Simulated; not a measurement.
Entries from a set of simulations; values are calculated unless marked as measured.

NiTe2 monolayer (2H): relaxing the cell for a phonon run. The cell holds 3 atoms: 1 Ni and 2 Te. Cell: a = 3.627 Å, b = 3.627 Å, c = 31.000 Å, α = 90.0°, β = 90.0°, γ = 120.0°. It derives from NiTe2. Vacuum lies along c. The calculation used DFT PBEsol, scalar-relativistic, plane waves, PAW; PAW set soft_1, with cutoff 420 eV, 18×18×1 k-mesh, Methfessel-Paxton occupations, smearing width 0.2 eV, PAW set soft 1 in one of its runs. The space group after relaxation (within 0.01 Å) is P-6m2, the lattice constant a is 3.627 Å and the lattice constant b is 3.627 Å. The area per atom is 3.80 Å². It took 4 runs, 2.5 min in all on 4 threads of Arm Neoverse V1, shared host (the runs of this entry). The largest force component left is 0.11 meV/Å, within the tolerances set. The relaxation keeps the symmetry of its start, so it says nothing on stability against lower symmetry. This run has no spin polarisation, although Ni can carry a moment. Values taken over the cell's volume include its vacuum. The runs are without spin polarisation, although Ni often carries a moment. Spin-orbit coupling is left out, which can matter for the heavy elements here. The PAW files were made for PBE and serve the other functionals too. The starting cell was built on a prototype and not taken from a measurement.

```xyz
3
Lattice="3.6267 0.0000 0.0000 -1.8134 3.1408 0.0000 0.0000 0.0000 31.0000" Properties=species:S:1:pos:R:3
Ni    0.0000    2.0939   10.0000
Te    1.8134    1.0469   11.4666
Te    1.8134    1.0469    8.5334
```

[Logs are printed without paths, hosts, clocks, repeated set-up lines and the standing remarks that a program may print on its own settings, such as how far it seeks lower states.]

[Hosts, paths, dates, database ids (printed as entryN), source tags and the programs' standing remarks are cut or masked in the printed files.]
